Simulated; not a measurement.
Computed results, one entry a study.

```
! title: Nb(110) / 4.5 Å / 7 layers W(110) / 4.5 Å / Nb(110): current against voltage
! method: plane-wave DFT, PBE, PAW files; density and current solved under bias between two reservoirs (Landauer), atoms on ideal sites; PAW set soft_1
! program: unnamed code
! settings of one run: cutoff 420 eV, 7×7×1 k-mesh, Fermi-Dirac occupations, smearing width 0.1 eV, lead face Nb(110), film W(110), film layers 7, gap left 4.5 Å, gap right 4.5 Å, PAW set soft 1
! cost: 2 runs, 65 min in all on 4 threads of Arm Neoverse V1, shared host (the runs of this entry)
! notes: The program’s warnings: xc potential rough in thin density. On every other k-point the current without the probe differs by up to 47 % (at 0.5 V), so the mesh isn’t converged. Spin-orbit coupling is left out, which matters for W.
! conductance at 0 V, with the probe: 1.5e14 S/m²
! current density at 0.5 V, with the probe: 5.77e13 A/m²
! voltage drop at 0.5 V, with the probe: 0.473 V
CELL_PARAMETERS angstrom
1.65315 -2.33791 0.00000
1.65315 2.33791 0.00000
0.00000 0.00000 82.06056
ATOMIC_POSITIONS crystal
Nb 0.00000 0.00000 0.08530
Nb 0.50000 0.50000 0.11379
Nb 0.00000 0.00000 0.14228
Nb 0.50000 0.50000 0.17077
Nb 0.00000 0.00000 0.19926
Nb 0.50000 0.50000 0.22775
Nb 0.00000 0.00000 0.25624
Nb 0.50000 0.50000 0.28473
Nb 0.00000 0.00000 0.31322
Nb 0.50000 0.50000 0.34171
Nb 0.00000 0.00000 0.37020
W 0.50000 0.50000 0.42504
W 0.00000 0.00000 0.45003
W 0.50000 0.50000 0.47501
W 0.00000 0.00000 0.50000
W 0.50000 0.50000 0.52499
W 0.00000 0.00000 0.54997
W 0.50000 0.50000 0.57496
Nb 0.00000 0.00000 0.62980
Nb 0.50000 0.50000 0.65829
Nb 0.00000 0.00000 0.68678
Nb 0.50000 0.50000 0.71527
Nb 0.00000 0.00000 0.74376
Nb 0.50000 0.50000 0.77225
Nb 0.00000 0.00000 0.80074
Nb 0.50000 0.50000 0.82923
Nb 0.00000 0.00000 0.85772
Nb 0.50000 0.50000 0.88621
Nb 0.00000 0.00000 0.91470
```

[Logs are printed without paths, hosts, clocks, repeated set-up lines and the standing remarks that a program may print on its own settings, such as how far it seeks lower states.]

[Hosts, paths, dates, database ids (printed as entryN), source tags and the programs' standing remarks are cut or masked in the printed files.]
